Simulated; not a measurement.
# 1T-SbSeBr bilayer (AA) in a perpendicular field, part 2 of 3

What dipole does a perpendicular field induce in the 1T-SbSeBr bilayer (AA), and does the gap follow? A positive field points along +c.

Plane-wave DFT, PBE-D3(BJ), built-in PAW (the session's first sound run).

So far. Step 2 (Relaxation): The lattice constant a goes from 4.120 to 4.016 Å.

**3. Atoms held, field 0**

A sawtooth potential applies the field, turning back in the middle of the vacuum. With the dipole correction the typed value is the field outside the slab. The induced dipole is small, so the SCF threshold is tight.

The cell differs from the one that the last finished run ended in (c 48.964 → 27.802 Å).

Contents of input.yaml:

```yaml
crystal:
  lattice:
    - [4.0158592172, 0.0, 0.0]
    - [-2.0079296086, 3.4778361001, 0.0]
    - [0.0, 0.0, 27.8023616771]
  atoms:
    - { symbol: Br, position: [0.6666666667, 0.3333333333, 0.323713507] }
    - { symbol: Sb, position: [0.0, 0.0, 0.3920604359] }
    - { symbol: Se, position: [0.3333333333, 0.6666666667, 0.4477957269] }
    - { symbol: Br, position: [0.6666666667, 0.3333333333, 0.552301986] }
    - { symbol: Sb, position: [0.0, 0.0, 0.6206174777] }
    - { symbol: Se, position: [0.3333333333, 0.6666666667, 0.676286493] }
kpoints:
  mp_grid: { grid: [12, 12, 1] }
  band_path:
    path: [[0, 0, 0], [0.5, 0, 0], [0.33333333, 0.33333333, 0], [0, 0, 0]]
    npoints: 16
hamiltonian:
  xc: pbe
  dispersion: d3bj
scf:
  occupations: { method: fermi_dirac, width: 0.05 }
  convergence: { dr2_threshold: 1.0e-10 }
efield:
  axis: 3
  dipole_correction: true
  ramp_position: 0.97
  ramp_width: 0.06
  amplitude: 0
output:
  dos: { projected: true, e_range: [-6, 5] }
  bader: true
  write_potential: true
  write_density: true
  volumetric_format: npy
  elf: true
```

On the command line:

```sh
$ dft run input.yaml --threads 4 --pin off --max-ram 6144MiB --backend cpu --events-out ev --progress --plain --runs-dir out
```

Numbers of over 12 decimals in the logs are rounded to 6 here.

The program printed:

```text
[...]
Crystal: 6 atoms, lattice volume = 388.302 Å³
Basis set: ecut = 420 eV, 7629 PW (Γ)
Bands: 46, of which v1, the nominal top of the filled ones, is band 38 counted from 1 (37 counted from 0)
Symmetry: 6 space group operations
[...]
k-points: 19 of 144 (time reversal used)
[...]
SCF iter   1: F=—  HF=-29477.745338 eV  |F-HF|=—  |Δ(HF+E_count)|=         —  Δρ=1.30e-3  dr2=7.85e-2  ethr=1.77e-3  p=0.020 e·Å  D=9.36e-3 V/Å  ΔV_dip=-0.26 eV  dr2_dipole=4.19e-2  V_vac-E_F(+/−)=5.14/5.40 eV  ⟨swp⟩=13.4  Hψ=4525  notcnv=0
efield: sawtooth ramp at fractional position 0.9700 (set: `efield.ramp_position`, or a place that a band, a saddle search or an elastic batch's reference lends), width 0.0600; the density the first Hamiltonian is built on has a dipole p = 0.020 e·Å; the dipole correction subtracts the counter field D = 9.36e-3 V/Å, which shifts the + side's vacuum level by -0.26 eV against the − side's; the planar-averaged density in the ramp window peaks in size at 1.0e-5 e/Å³
[...]
SCF iter   2: F=—  HF=-29477.755500 eV  |F-HF|=—  |Δ(HF+E_count)|=   1.02e-2  Δρ=2.48e-3  dr2=1.89e-1  ethr=1.03e-4  p=0.106 e·Å  D=4.93e-2 V/Å  ΔV_dip=-1.37 eV  dr2_dipole=7.81e-2  V_vac-E_F(+/−)=4.48/5.85 eV  ⟨swp⟩=3.0  Hψ=1524  notcnv=0  defer=38
[...]
SCF iter  14: F=-29477.735122 eV  HF=-29477.735122 eV  |F-HF|=2.18e-11  |Δ(HF+E_count)|=  5.82e-11  Δρ=4.88e-8  dr2=3.48e-11  ethr=1.00e-12  p=0.075 e·Å  D=3.49e-2 V/Å  ΔV_dip=-0.97 eV  dr2_dipole=9.96e-12  V_vac-E_F(+/−)=4.66/5.63 eV  ⟨swp⟩=10.6  Hψ=2556  notcnv=0
SCF 1 converged in 14 iterations: F = -29477.735122 eV  dr2 = 3.48e-11
[...]
NSCF: frozen V_eff on 49 k-points
efield: sawtooth ramp at fractional position 0.9700 (kept from the solve that this one continues, or follows in the run), width 0.0600; the density the first Hamiltonian is built on has a dipole p = 0.075 e·Å; the dipole correction subtracts the counter field D = 3.49e-2 V/Å, which shifts the + side's vacuum level by -0.97 eV against the − side's; the planar-averaged density in the ramp window peaks in size at 8.6e-6 e/Å³
[...]
SCF converged after 14 iterations
Free energy (F): -29477.735122 eV
[...]
Internal energy: -29477.735113 eV  (E = F + TS)
E sigma→0 (E₀):  -29477.735118 eV
Entropy (-TS):   -0.000009 eV (-0.001 meV/atom)
Fermi energy:    0.352524 eV
Dipole field:    D = 0.034865 V/Å  (p = 0.074817 e·Å, saw-weighted, corrected)
Work function:   Φ+ = 4.6568 eV   Φ− = 5.6262 eV
Levels:          The Fermi level and band energies are counted from a zero that moves with the ramp; work functions are not
[...]
--- Band table (eV; the first three rows and the last of 19) ---
  k-point 0: bands = [... 34 lower, -1.3692, -1.3692, -1.2177, -0.3983, 0.7231, 1.1406, 1.7365, 1.7365, ... 4 higher]
  k-point 1: bands = [... 34 lower, -1.6306, -1.3606, -0.8510, -0.2139, 0.9626, 1.4323, 1.7575, 1.8502, ... 4 higher]
  k-point 2: bands = [... 34 lower, -1.7420, -1.3898, -0.7032, -0.1841, 1.2255, 1.7761, 2.1130, 2.1153, ... 4 higher]
  k-point 18: bands = [... 34 lower, -2.0354, -1.8056, -1.2197, -0.5793, 2.0891, 2.5960, 2.9041, 3.2692, ... 4 higher]
--- Bader charges: 6 sites ---
  site symbol  charge [e]  shift [e]
     0     Br     -0.4773     0.0000
     1     Sb      1.0700     0.0001
     2     Se     -0.5815     0.0001
     3     Br     -0.4810     0.0000
     4     Sb      1.0672     0.0001
     5     Se     -0.5973     0.0001
  estimated error of the sums over rays = 2.6e-4 e
```

Elapsed: 16 s, on 4 threads of Intel Xeon 6975P-C (Granite Rapids), shared host; peak memory 1.2 GiB.

The column dr2 measures how far the density is from self-consistency, as an energy; F and HF (Harris–Foulkes) agree once it is small.

This step gave:

* dipole along the normal: 0.07482 e·Å
* gap along the path: 0.8671 eV
* smallest direct gap along the path: 1.112 eV
* step between the vacuum levels: -0.9693 eV
* ionisation energy, upper face: 5.153 eV
* electron affinity, upper face: 4.286 eV
* ionisation energy, lower face: 6.123 eV
* gap, the smaller of path and mesh: 0.8671 eV

Running mean over a fixed 2.8 Å (it still follows the layers) of the planar mean; the ramp of the sawtooth is left out. Table of electron's electrostatic potential energy less the Fermi level by z:

z (Å), electron's electrostatic potential energy less the Fermi level (eV) and a bar from the least value:
```
      3.5       5.63 ##############################
      4.0       5.63 ##############################
      4.5       5.63 ##############################
      5.0       5.63 ##############################
      5.5       5.62 ##############################
      6.0       5.60 ##############################
      6.5       5.50 ##############################
      7.0       4.98 ############################
      7.5       3.24 #######################
      8.0       1.01 #################
      8.5      -0.47 #############
      9.0      -1.85 #########
      9.5      -3.64 ####
     10.0      -4.68 #
     10.5      -4.42 ##
     11.0      -4.09 ###
     11.5      -4.21 ###
     12.0      -3.41 #####
     12.5      -1.65 ##########
     13.0       0.07 ###############
     13.5       0.95 #################
     14.0       0.30 ###############
     14.5      -0.69 ############
     15.0      -1.48 ##########
     15.5      -2.91 ######
     16.0      -4.61 ##
     16.5      -5.19 
     17.0      -4.76 #
     17.5      -4.61 ##
     18.0      -4.57 ##
     18.5      -3.38 #####
     19.0      -1.49 ##########
     19.5       0.34 ###############
     20.0       1.94 ####################
     20.5       3.26 #######################
     21.0       4.25 ##########################
     21.5       4.56 ###########################
     22.0       4.64 ###########################
     22.5       4.65 ###########################
     23.0       4.66 ###########################
     23.5       4.66 ###########################
     24.0       4.66 ###########################
     24.5       4.66 ###########################
```

The density of states has structure finer than the step of the table below, so its rows give means over 0.25 eV, whole bins alone (the curve runs from -6 to 2.35 eV). Peaks (eV: height): -2.910: 13.1, -2.830: 10.2, -2.420: 13.0, -2.310: 10.2, -2.110: 8.96, 1.750: 11.9, 2.220: 11.8.

The density of states by energy, zero at the Fermi level of the run, which the smearing sets inside the gap; means over each step:

| energy (eV) | density of states (states/eV a cell) |
| --- | --- |
| -5.75 | 0.168 |
| -5.50 | 2.84 |
| -5.25 | 1.83 |
| -5.00 | 4.26 |
| -4.75 | 3.94 |
| -4.50 | 4.21 |
| -4.25 | 5.39 |
| -4.00 | 5.44 |
| -3.75 | 5.80 |
| -3.50 | 5.12 |
| -3.25 | 4.42 |
| -3.00 | 7.26 |
| -2.75 | 6.90 |
| -2.50 | 6.33 |
| -2.25 | 7.75 |
| -2.00 | 6.17 |
| -1.75 | 2.71 |
| -1.50 | 3.29 |
| -1.25 | 3.52 |
| -1.00 | 3.84 |
| -0.75 | 1.96 |
| -0.50 | 1.45 |
| -0.25 | 0 |
| 0.00 | 0 |
| 0.25 | 5.3e-4 |
| 0.50 | 0.180 |
| 0.75 | 0.430 |
| 1.00 | 1.62 |
| 1.25 | 2.93 |
| 1.50 | 3.43 |
| 1.75 | 6.51 |
| 2.00 | 5.27 |

Projected DOS per atom over height of the atomic layer and energy from the Fermi level. Layers: Br Sb Se Br Sb Se from below.

Values in states/eV, 22 rows by 6 columns, each cell a mean:
```
0.29 1.53 0.65 0.41 2.31 1.16
0.38 1.66 0.63 0.39 1.92 0.90
0.10 0.48 0.13 0.28 1.48 0.57
0.06 0.25 0.05 0.20 0.98 0.32
0.00 0.02 0.00 0.04 0.21 0.05
0.00 0.00 0.00 0.00 0.01 0.00
0.00 0.00 0.00 0.00 0.00 0.00
0.30 0.24 0.55 0.03 0.02 0.04
0.92 0.56 1.03 0.14 0.08 0.19
0.48 0.29 0.60 0.70 0.49 1.02
0.42 0.08 0.45 0.76 0.45 0.85
2.71 0.19 2.34 0.48 0.11 0.46
2.23 0.25 1.50 1.52 0.16 1.41
1.34 0.34 0.52 2.59 0.29 2.27
1.08 0.50 0.57 1.48 0.30 1.11
1.41 0.94 0.92 0.93 0.45 0.55
1.11 0.86 0.74 1.28 0.80 0.78
0.74 0.77 0.69 1.42 0.87 0.72
0.46 0.62 0.57 0.90 0.76 0.59
0.52 0.71 0.55 0.65 0.66 0.50
0.02 0.05 0.07 0.78 0.91 0.63
0.00 0.00 0.00 0.04 0.05 0.03
```
Columns: height of the atomic layer (Å) from 9 to 18.8 (not evenly spaced); rows upwards: energy from the Fermi level (eV) from -5.96 to 2.32.

The electronic bands at the labelled points (eV, zero at the Fermi level of the run, which the smearing sets inside the gap):

| point | band 35 | band 36 | band 37 | band 38 | band 39 | band 40 | band 41 | band 42 |
| --- | --- | --- | --- | --- | --- | --- | --- | --- |
| Γ | -1.72 | -1.72 | -1.57 | -0.75 | 0.37 | 0.79 | 1.38 | 1.38 |
| halfway | -2.13 | -1.82 | -1.34 | -0.76 | 0.98 | 1.63 | 2.03 | 2.26 |
| M | -2.36 | -2.00 | -1.99 | -1.40 | 1.12 | 1.70 | 2.30 | 2.34 |
| halfway | -2.37 | -2.21 | -1.55 | -1.08 | 1.80 | 1.98 | 2.29 | 2.61 |
| K | -2.39 | -2.16 | -1.57 | -0.93 | 1.74 | 2.24 | 2.55 | 2.92 |
| halfway | -2.32 | -1.96 | -1.14 | -0.66 | 1.49 | 1.73 | 2.11 | 2.23 |
| Γ | -1.72 | -1.72 | -1.57 | -0.75 | 0.37 | 0.79 | 1.38 | 1.38 |

Valence density in the ca plane at fractional y = 0.000, with atoms of Sb within 0.2 Å of it. It is the smooth field of the valence electrons, not physical close to the nuclei.

Values in units of 1e0 e/Å³, 6 rows by 16 columns, each cell a mean:
```
0.0 0.0 0.0 0.0 0.0 0.1 1.0 6.1 0.4 0.0 0.0 0.0 0.3 5.9 1.4 0.1
0.0 0.0 0.0 0.0 0.0 0.1 0.2 0.4 0.2 0.1 0.0 0.1 0.2 0.4 0.3 0.1
0.0 0.0 0.0 0.0 0.1 0.3 0.1 0.1 0.2 0.2 0.1 0.2 0.2 0.1 0.2 0.2
0.0 0.0 0.0 0.0 0.1 0.2 0.1 0.1 0.2 0.2 0.1 0.2 0.2 0.1 0.2 0.2
0.0 0.0 0.0 0.0 0.0 0.1 0.3 0.9 0.2 0.1 0.0 0.1 0.2 0.9 0.4 0.1
0.0 0.0 0.0 0.0 0.0 0.1 1.5 9.8 0.5 0.0 0.0 0.0 0.4 9.4 2.1 0.1
```
Columns run along c (16.0 Å, from fractional 0.13 to 0.71 of the cell), rows up along a (4.0 Å). Atoms in or near the plane, at fractional coordinates: Sb at (0.39, 0.00), Sb at (0.62, 0.00).

ELF in the ca plane at fractional y = 0.000, with atoms of Sb within 0.2 Å of it. It is the smooth field of the valence electrons, not physical close to the nuclei.

Values, 6 rows by 16 columns, each cell a mean:
```
0.00 0.00 0.00 0.00 0.02 0.10 0.35 0.14 0.27 0.07 0.01 0.05 0.32 0.16 0.27 0.13
0.00 0.00 0.00 0.03 0.27 0.41 0.30 0.36 0.42 0.32 0.07 0.39 0.30 0.35 0.39 0.42
0.00 0.00 0.00 0.10 0.56 0.76 0.32 0.20 0.60 0.58 0.15 0.72 0.51 0.14 0.48 0.69
0.00 0.00 0.00 0.08 0.52 0.71 0.30 0.24 0.57 0.54 0.14 0.68 0.45 0.19 0.47 0.66
0.00 0.00 0.00 0.02 0.16 0.26 0.33 0.34 0.36 0.22 0.04 0.25 0.28 0.35 0.36 0.31
0.00 0.00 0.00 0.00 0.01 0.09 0.34 0.06 0.26 0.05 0.01 0.03 0.34 0.09 0.24 0.11
```
Columns run along c (16.0 Å, from fractional 0.13 to 0.71 of the cell), rows up along a (4.0 Å). Atoms in or near the plane, at fractional coordinates: Sb at (0.39, 0.00), Sb at (0.62, 0.00).

Electrostatic potential energy in the ca plane at fractional y = 0.000, with atoms of Sb within 0.2 Å of it. With pseudopotentials it is smooth inside the atoms' cores, unlike the true potential.

Ten even steps from '0' (-28 eV) to '9' (6 eV), each cell a mean:
```
99999999999999998400001689999999986100004799
99999999999999998620004789999999987400026899
99999999999999998864357889999999998753467899
99999999999999989887788888999999888887788889
99999999999999888998888888999998888988888888
99999999999999888999988878899998888998888788
99999999999999888988888888999998888888888888
99999999999999999876667889999999998766678889
99999999999999998741125789999999988521147899
99999999999999998510002689999999986200015899
99999999999999997400001589999999985100003789
```
Columns run along c (16.0 Å, from fractional 0.13 to 0.71 of the cell; values clipped at the 3rd and 97th percentile), rows up along a (4.0 Å). Atoms in or near the plane, at fractional coordinates: Sb at (0.39, 0.00), Sb at (0.62, 0.00).

The gap is 0.87 eV, with the valence edge 5.15 eV and the conduction edge 4.29 eV under the upper vacuum level. Spin-orbit coupling, left out in this run, matters for the bands of elements this heavy.

**4. Single point, field 0.1 V/Å**

input.yaml: that of step 3 with these lines changed.

```diff
@@ -28,6 +28,4 @@
   ramp_width: 0.06
-  amplitude: 0
+  amplitude: 0.1
 output:
-  dos: { projected: true, e_range: [-6, 5] }
-  bader: true
   write_potential: true
@@ -35,2 +33 @@
   volumetric_format: npy
-  elf: true
```

The program printed:

```text
[...]
Crystal: 6 atoms, lattice volume = 388.302 Å³
Basis set: ecut = 420 eV, 7629 PW (Γ)
Bands: 46, of which v1, the nominal top of the filled ones, is band 38 counted from 1 (37 counted from 0)
Symmetry: 6 space group operations
[...]
k-points: 19 of 144 (time reversal used)
[...]
k-point 0: bands = [... 34 lower, -1.4065, -1.4065, -1.1724, -0.4071, 0.7570, 1.1081, 1.7864, 1.7864, ... 4 higher]
  k-point 1: bands = [... 34 lower, -1.6585, -1.3992, -0.8110, -0.2349, 1.0073, 1.4003, 1.8025, 1.9001, ... 4 higher]
  k-point 2: bands = [... 34 lower, -1.7608, -1.4294, -0.6551, -0.2171, 1.2674, 1.7529, 2.1533, 2.1651, ... 4 higher]
  k-point 18: bands = [... 34 lower, -2.0687, -1.8273, -1.1824, -0.6092, 2.1260, 2.6324, 2.8827, 3.2643, ... 4 higher]
[key lines of the parts left out:]
SCF converged after 13 iterations
Free energy (F): -29477.746781 eV
Fermi energy:    0.353590 eV
Dipole field:    D = 0.073775 V/Å  (p = 0.158312 e·Å, saw-weighted, corrected)
```

Elapsed: 9.4 s, on 4 threads; peak memory 1.1 GiB.

The dipole is 0.158 e·Å, 0.0835 e·Å from its value without field, and the gap 0.935 eV.

**5. Single point, field -0.1 V/Å**

input.yaml: that of step 4 with these lines changed.

```diff
@@ -28,3 +28,3 @@
   ramp_width: 0.06
-  amplitude: 0.1
+  amplitude: -0.1
 output:
```

The program printed:

```text
[...]
Crystal: 6 atoms, lattice volume = 388.302 Å³
Basis set: ecut = 420 eV, 7629 PW (Γ)
Bands: 46, of which v1, the nominal top of the filled ones, is band 38 counted from 1 (37 counted from 0)
Symmetry: 6 space group operations
[...]
k-points: 19 of 144 (time reversal used)
[...]
k-point 0: bands = [... 34 lower, -1.3332, -1.3332, -1.2647, -0.3891, 0.6874, 1.1741, 1.6864, 1.6864, ... 4 higher]
  k-point 1: bands = [... 34 lower, -1.6036, -1.3232, -0.8920, -0.1922, 0.9172, 1.4614, 1.7145, 1.8000, ... 4 higher]
  k-point 2: bands = [... 34 lower, -1.7222, -1.3511, -0.7519, -0.1516, 1.1814, 1.7965, 2.0652, 2.0745, ... 4 higher]
  k-point 18: bands = [... 34 lower, -2.0007, -1.7819, -1.2596, -0.5482, 2.0491, 2.5559, 2.9271, 3.2223, ... 4 higher]
[key lines of the parts left out:]
SCF converged after 15 iterations
Free energy (F): -29477.731822 eV
Fermi energy:    0.350433 eV
Dipole field:    D = -0.004129 V/Å  (p = -0.008859 e·Å, saw-weighted, corrected)
```

The job ended after 9.7 s (4 threads; peak memory 1.1 GiB).

The dipole is -0.00886 e·Å, -0.0837 e·Å from its value without field, and the gap 0.799 eV.

**6. Atoms held, field 0.2 V/Å**

input.yaml: that of step 5 with these lines changed.

```diff
@@ -28,3 +28,3 @@
   ramp_width: 0.06
-  amplitude: -0.1
+  amplitude: 0.2
 output:
```

The program printed:

```text
[...]
Crystal: 6 atoms, lattice volume = 388.302 Å³
Basis set: ecut = 420 eV, 7629 PW (Γ)
Bands: 46, of which v1, the nominal top of the filled ones, is band 38 counted from 1 (37 counted from 0)
Symmetry: 6 space group operations
[...]
k-points: 19 of 144 (time reversal used)
[...]
k-point 0: bands = [... 34 lower, -1.4445, -1.4445, -1.1296, -0.4147, 0.7869, 1.0790, 1.8356, 1.8356, ... 4 higher]
  k-point 1: bands = [... 34 lower, -1.6866, -1.4384, -0.7733, -0.2540, 1.0501, 1.3676, 1.8476, 1.9492, ... 4 higher]
  k-point 2: bands = [... 34 lower, -1.7780, -1.4694, -0.6084, -0.2500, 1.3056, 1.7299, 2.1928, 2.2138, ... 4 higher]
  k-point 18: bands = [... 34 lower, -2.0997, -1.8459, -1.1490, -0.6366, 2.1590, 2.6635, 2.8638, 3.2497, ... 4 higher]
[key lines of the parts left out:]
SCF converged after 14 iterations
Free energy (F): -29477.766782 eV
Fermi energy:    0.353025 eV
Dipole field:    D = 0.112621 V/Å  (p = 0.241673 e·Å, saw-weighted, corrected)
```

It took 9.3 s on 4 threads; peak memory 1.1 GiB; 36 s of CPU time.

The dipole is 0.242 e·Å, 0.167 e·Å from its value without field, and the gap 0.998 eV.

**7. Atoms held, field -0.2 V/Å**

input.yaml: that of step 6 with these lines changed.

```diff
@@ -28,3 +28,3 @@
   ramp_width: 0.06
-  amplitude: 0.2
+  amplitude: -0.2
 output:
```

The program printed:

```text
[...]
Crystal: 6 atoms, lattice volume = 388.302 Å³
Basis set: ecut = 420 eV, 7629 PW (Γ)
Bands: 46, of which v1, the nominal top of the filled ones, is band 38 counted from 1 (37 counted from 0)
Symmetry: 6 space group operations
[...]
k-points: 19 of 144 (time reversal used)
[...]
k-point 0: bands = [... 34 lower, -1.3127, -1.2987, -1.2987, -0.3801, 0.6513, 1.2076, 1.6364, 1.6364, ... 4 higher]
  k-point 1: bands = [... 34 lower, -1.5780, -1.2872, -0.9330, -0.1705, 0.8715, 1.4843, 1.6764, 1.7501, ... 4 higher]
  k-point 2: bands = [... 34 lower, -1.7021, -1.3138, -0.8006, -0.1203, 1.1359, 1.8107, 2.0152, 2.0413, ... 4 higher]
  k-point 18: bands = [... 34 lower, -1.9656, -1.7573, -1.3012, -0.5169, 2.0069, 2.5130, 2.9508, 3.1744, ... 4 higher]
[key lines of the parts left out:]
SCF converged after 15 iterations
Free energy (F): -29477.736900 eV
Fermi energy:    0.347622 eV
Dipole field:    D = -0.043223 V/Å  (p = -0.092752 e·Å, saw-weighted, corrected)
```

Elapsed: 9.9 s, on 4 threads; peak memory 1.1 GiB; 38 s of CPU time.

The dipole is -0.0928 e·Å, -0.168 e·Å from its value without field, and the gap 0.731 eV.

**8. Single point, field 0.35 V/Å**

input.yaml: that of step 7 with these lines changed.

```diff
@@ -28,4 +28,6 @@
   ramp_width: 0.06
-  amplitude: -0.2
+  amplitude: 0.35
 output:
+  dos: { projected: true, e_range: [-6, 5] }
+  bader: true
   write_potential: true
@@ -33 +35,2 @@
   volumetric_format: npy
+  elf: true
```

The program printed:

```text
[...]
Crystal: 6 atoms, lattice volume = 388.302 Å³
Basis set: ecut = 420 eV, 7629 PW (Γ)
Bands: 46, of which v1, the nominal top of the filled ones, is band 38 counted from 1 (37 counted from 0)
Symmetry: 6 space group operations
[...]
k-points: 19 of 144 (time reversal used)
[...]
k-point 18: bands = [... 34 lower, -2.1386, -1.8647, -1.1101, -0.6691, 2.1984, 2.6972, 2.8428, 3.2380, ... 4 higher]
--- Bader charges: 6 sites ---
  site symbol  charge [e]  shift [e]
     0     Br     -0.4967     0.0000
     1     Sb      1.0637     0.0001
     2     Se     -0.5668     0.0001
     3     Br     -0.4911     0.0000
     4     Sb      1.0633     0.0001
     5     Se     -0.5724     0.0001
  estimated error of the sums over rays = 2.6e-4 e
[key lines of the parts left out:]
SCF converged after 13 iterations
Free energy (F): -29477.812398 eV
Fermi energy:    0.346822 eV
Dipole field:    D = 0.170800 V/Å  (p = 0.366518 e·Å, saw-weighted, corrected)
```

Run time: 16 s. Hardware: 4 threads; peak memory 1.2 GiB; 64 s of CPU time.

The dipole is 0.367 e·Å, 0.292 e·Å from its value without field, and the gap 1.068 eV.

[end of part 2 of 3]

[Logs are printed without paths, hosts, clocks, repeated set-up lines and the standing remarks that a program may print on its own settings, such as how far it seeks lower states.]

[Hosts, paths, dates, database ids (printed as entryN), source tags and the programs' standing remarks are cut or masked in the printed files.]

[Maps of the electrostatic potential energy from the program leave out the sawtooth potential of an applied field or a dipole correction, so their vacuum need not be flat; planar profiles and work functions include it.]

[The density of states shown here was stored with 400 of the rows of the run's finer table, so its peaks can read low, often by over a quarter, or be missed, and its means over a window can be off by a tenth or more.]
